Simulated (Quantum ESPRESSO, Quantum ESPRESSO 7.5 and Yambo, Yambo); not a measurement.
**BO (GaSe-type monolayer): a self-consistent loop beyond G0W0, cycle by cycle**

Wanted: G0W0 and self-consistent gaps of BO (GaSe-type monolayer).

Calculated with Quantum ESPRESSO 7.5 and Yambo 5.3.0; PBE and many-body steps on it, plane waves.

Most raw output is cut from this account.

**1. The starting structure**

The cell holds 4 atoms: 2 B and 2 O. Cell: a = 2.440 Å, b = 2.440 Å, c = 15.000 Å, α = 90.0°, β = 90.0°, γ = 120.0°. Vacuum lies along c.

The structure was relaxed with PBE. The runs that relaxed it are not among those shown.

**2. Empty states on the mesh, 9×9×1 mesh, 45 bands**

This step: Quantum ESPRESSO 7.5; DFT, PBE, plane waves, norm-conserving pseudopotentials.

The sums over transitions need many empty states on a uniform mesh; this step solves for them.

pw.in

```
&control
  calculation = 'nscf'
  prefix = 'x'
  outdir = 'o'
  pseudo_dir = 'pseudo'
/
&system
  ibrav = 0
  nat = 4
  ntyp = 2
  ecutwfc = 72.0
  nbnd = 45
  force_symmorphic = .true.
/
&electrons
  conv_thr = 1e-9
  electron_maxstep = 80
  diago_full_acc = .true.
  diago_thr_init = 5e-6
/
ATOMIC_SPECIES
  B 10.81 B.upf
  O 15.999 O.upf
CELL_PARAMETERS angstrom
  2.4399242233 0.0000000002 0.0000000000
  -1.2199621118 2.1130363606 0.0000000000
  0.0000000000 0.0000000000 15.0000000000
ATOMIC_POSITIONS crystal
  B 0.3333333333 0.6666666667 0.5591425280
  B 0.3333333333 0.6666666667 0.4408574720
  O 0.6666666667 0.3333333333 0.5973572271
  O 0.6666666667 0.3333333333 0.4026427729
K_POINTS automatic
  9 9 1 0 0 0
```

Launch:

```
$ OMP_NUM_THREADS=1 mpirun -n 4 pw.x -nk 4 -in pw.in > pw.out
```

It took 5.4 s on 4 MPI ranks of Intel Xeon 6975P-C (Granite Rapids), shared host; peak memory 0.35 GiB.

Numbers from this step:

| Property | Result |
| --- | --- |
| gap | 4.878 eV |
| k of the valence top | 0.1111, 0.1111, 0 |
| k of the conduction bottom | 0, 0.4444, 0 |
| least direct gap | 5.953 eV |
| k points computed | 12 |
| lowest point of the top converged band, above the valence top | 32.99 eV |

On this mesh the gap is 4.878 eV.

The density comes from a self-consistent run that is not shown.

**3. Conversion and set-up**

This step: Yambo 5.3.0; conversion and set-up on PBE, plane waves, norm-conserving pseudopotentials.

The states are converted to the many-body program's format and the q mesh is built.

Launch:

```
$ (cd o/x.save; p2y > p2y.log; mv SAVE ../..); yambo > setup.log
```

**4. G0W0**

Now the one-shot GW correction: screening in the RPA, then the self-energy of the levels asked for.

This step: G0W0 on PBE, plane waves, norm-conserving pseudopotentials.

gw1.in

```
HF_and_locXC
gw0
dyson
ppa
em1d
rim_cut
rim_w
RandQpts= 3000000
RandGvec= 100 RL
CUTGeo= "slab z"
RandGvecW= 9 RL
EXXRLvcs= 72 Ry
VXCRLvcs= 288 Ry
Chimod= "HARTREE"
% BndsRnXp
 1 | 45 |
%
NGsBlkXp= 8 Ry
% LongDrXp
 1 | 1 | 0 |
%
% GbndRnge
 1 | 45 |
%
DysSolver= "n"
ExtendOut
PPAPntXp= 27.21138 eV
% QPkrange
 1 | 12 | 3 | 15 |
%
```

Launch:

```
$ OMP_NUM_THREADS=1 mpirun -n 4 yambo -F gw1.in -J gw1 -C gw1 > gw1.log
```

Numbers from this step:

```
G0W0 gap on the mesh                         : 7.171 eV
starting gap on the mesh                     : 4.878 eV
k of the valence top                         : 0.1111, 0.1111, 0
k of the conduction bottom                   : 0, 0, 0
least direct G0W0 gap on the computed points : 7.570 eV
Z at the valence top                         : 0.8278
Z at the conduction bottom                   : 0.9563
```

The gap on the mesh goes from 4.88 eV to 7.17 eV, a correction of +2.29 eV.

**5. evGW0, cycle 1**

This step: evGW0 on PBE, plane waves, norm-conserving pseudopotentials.

gw2.in, as its differences from gw1.in of step 4:

```diff
@@ -30 +30,2 @@
 %
+GfnQPdb= "E < ./gw1/ndb.QP"
```

Launch:

```
$ OMP_NUM_THREADS=1 mpirun -n 4 yambo -F gw2.in -J gw2,gw1_W -C gw2 > gw2.log
```

This step gave:

```yaml
quasiparticle_gap_on_the_mesh: 7.173 eV
gap_of_the_density_functional_on_the_mesh: 4.878 eV
k_of_the_valence_top: 0.1111, 0.1111, 0
k_of_the_conduction_bottom: 0, 0, 0
least_direct_quasiparticle_gap_on_the_computed_points: 7.578 eV
z_at_the_valence_top: 0.8332
z_at_the_conduction_bottom: 0.9618
```

Against G0W0 in Yambo (9×9×1 mesh, 45 bands, screening to 108.8 eV, Godby-Needs plasmon pole), the gap moves by +0.002 eV.

The program's own table gives 7.218 eV, which is too large where the input levels are shifted: this version takes Σc at the unshifted level E₀, yet steps from the shifted one. The value above is the Newton step from E₀, E₀ + Z(Σc + Σx − Vxc), rebuilt from the printed columns.

**6. evGW, cycle 1**

This step: evGW on PBE, plane waves, norm-conserving pseudopotentials.

gw3.in, as its differences from gw2.in of step 5:

```diff
@@ -31 +31,2 @@
 GfnQPdb= "E < ./gw1/ndb.QP"
+XfnQPdb= "E < ./gw1/ndb.QP"
```

Launch:

```
$ OMP_NUM_THREADS=1 mpirun -n 4 yambo -F gw3.in -J gw3 -C gw3 > gw3.log
```

Numbers from this step:

| Quantity | Value |
| --- | --- |
| quasiparticle gap on the mesh | 7.540 eV |
| gap of the density functional on the mesh | 4.878 eV |
| k of the valence top | 0.1111, 0.1111, 0 |
| k of the conduction bottom | 0, 0, 0 |
| least direct quasiparticle gap on the computed points | 7.945 eV |

Against G0W0 in Yambo (9×9×1 mesh, 45 bands, screening to 108.8 eV, Godby-Needs plasmon pole), the gap moves by +0.369 eV.

The program's own table gives 7.574 eV, which is too large where the input levels are shifted: this version takes Σc at the unshifted level E₀, yet steps from the shifted one. The value above is the Newton step from E₀, E₀ + Z(Σc + Σx − Vxc), rebuilt from the printed columns.

**7. evGW, cycle 2**

The corrected levels of the last cycle go back in.

gw4.in, as its differences from gw3.in of step 6:

```diff
@@ -30,3 +30,3 @@
 %
-GfnQPdb= "E < ./gw1/ndb.QP"
-XfnQPdb= "E < ./gw1/ndb.QP"
+GfnQPdb= "E < ./gw3_fix/ndb.QP"
+XfnQPdb= "E < ./gw3_fix/ndb.QP"
```

Launch:

```
$ OMP_NUM_THREADS=1 mpirun -n 4 yambo -F gw4.in -J gw4 -C gw4 > gw4.log
```

Numbers from this step:

* quasiparticle gap on the mesh: 7.639 eV
* gap of the density functional on the mesh: 4.878 eV
* k of the valence top: 0.1111, 0.1111, 0
* k of the conduction bottom: 0, 0, 0
* least direct quasiparticle gap on the computed points: 8.045 eV

Against the cycle before, the gap moves by +0.099 eV.

The program's own table gives 7.679 eV, which is too large where the input levels are shifted: this version takes Σc at the unshifted level E₀, yet steps from the shifted one. The value above is the Newton step from E₀, E₀ + Z(Σc + Σx − Vxc), rebuilt from the printed columns.

**8. evGW, cycle 3**

gw5.in, as its differences from gw4.in of step 7:

```diff
@@ -30,3 +30,3 @@
 %
-GfnQPdb= "E < ./gw3_fix/ndb.QP"
-XfnQPdb= "E < ./gw3_fix/ndb.QP"
+GfnQPdb= "E < ./gw4_fix/ndb.QP"
+XfnQPdb= "E < ./gw4_fix/ndb.QP"
```

Launch:

```
$ OMP_NUM_THREADS=1 mpirun -n 4 yambo -F gw5.in -J gw5 -C gw5 > gw5.log
```

This step gave:

| Item | Value |
| --- | --- |
| quasiparticle gap on the mesh | 7.663 eV |
| gap of the density functional on the mesh | 4.878 eV |
| k of the valence top | 0.1111, 0.1111, 0 |
| k of the conduction bottom | 0, 0, 0 |
| least direct quasiparticle gap on the computed points | 8.070 eV |

Against the cycle before, the gap moves by +0.024 eV.

The program's own table gives 7.705 eV, which is too large where the input levels are shifted: this version takes Σc at the unshifted level E₀, yet steps from the shifted one. The value above is the Newton step from E₀, E₀ + Z(Σc + Σx − Vxc), rebuilt from the printed columns.

**9. evGW, cycle 4**

gw6.in, as its differences from gw5.in of step 8:

```diff
@@ -30,3 +30,3 @@
 %
-GfnQPdb= "E < ./gw4_fix/ndb.QP"
-XfnQPdb= "E < ./gw4_fix/ndb.QP"
+GfnQPdb= "E < ./gw5_fix/ndb.QP"
+XfnQPdb= "E < ./gw5_fix/ndb.QP"
```

Launch:

```
$ OMP_NUM_THREADS=1 mpirun -n 4 yambo -F gw6.in -J gw6 -C gw6 > gw6.log
```

Numbers from this step:

```
quasiparticle gap on the mesh                         : 7.669 eV
gap of the density functional on the mesh             : 4.878 eV
k of the valence top                                  : 0.1111, 0.1111, 0
k of the conduction bottom                            : 0, 0, 0
least direct quasiparticle gap on the computed points : 8.076 eV
```

Against the cycle before, the gap moves by +0.006 eV.

The program's own table gives 7.712 eV, which is too large where the input levels are shifted: this version takes Σc at the unshifted level E₀, yet steps from the shifted one. The value above is the Newton step from E₀, E₀ + Z(Σc + Σx − Vxc), rebuilt from the printed columns.

**10. Side by side**

| run | mesh | bands | screening cutoff (eV) | DFT gap (eV) | gap on the mesh (eV) | direct (eV) |
| --- | --- | --- | --- | --- | --- | --- |
| G0W0 | 9×9×1 | 45 | 108.8 | 4.878 | 7.171 | 7.570 |
| evGW0, cycle 1 | 9×9×1 | 45 | 108.8 | 4.878 | 7.173 | 7.578 |
| evGW, cycle 1 | 9×9×1 | 45 | 108.8 | 4.878 | 7.540 | 7.945 |
| evGW, cycle 2 | 9×9×1 | 45 | 108.8 | 4.878 | 7.639 | 8.045 |
| evGW, cycle 3 | 9×9×1 | 45 | 108.8 | 4.878 | 7.663 | 8.070 |
| evGW, cycle 4 | 9×9×1 | 45 | 108.8 | 4.878 | 7.669 | 8.076 |

**11. Summary of results**

```
G0W0           : 7.171 eV
evGW0, cycle 1 : 7.173 eV
evGW, cycle 1  : 7.540 eV
evGW, cycle 2  : 7.639 eV
evGW, cycle 3  : 7.663 eV
evGW, cycle 4  : 7.669 eV
known limits   : not at the basis limit
```

**Reading.** evGW0 ends at 7.17 eV, +0.002 eV from G0W0. evGW ends at 7.67 eV, +0.50 eV from G0W0, after 4 cycles; the last moved the gap by 0.006 eV. Bands and cutoff are finite, so the gap is not at the basis limit. The miss can reach some tenths of an eV and take either sign; the mesh is an error of its own. A denser mesh or path gives a starting gap of 4.80 eV: the GW mesh misses a band edge, so its gaps are not the fundamental one.

[Paths, hosts, dates, memory and timing lines, banners, echoed tables and standing remarks are left out of the program output.]

[Logs are printed without paths, hosts, clocks, repeated set-up lines and the standing remarks that a program may print on its own settings, such as how far it seeks lower states.]

[Runs of the session that timed out or met a known fault of the program may be left out.]

[Hosts, paths, dates, database ids (printed as entryN), source tags and the programs' standing remarks are cut or masked in the printed files.]
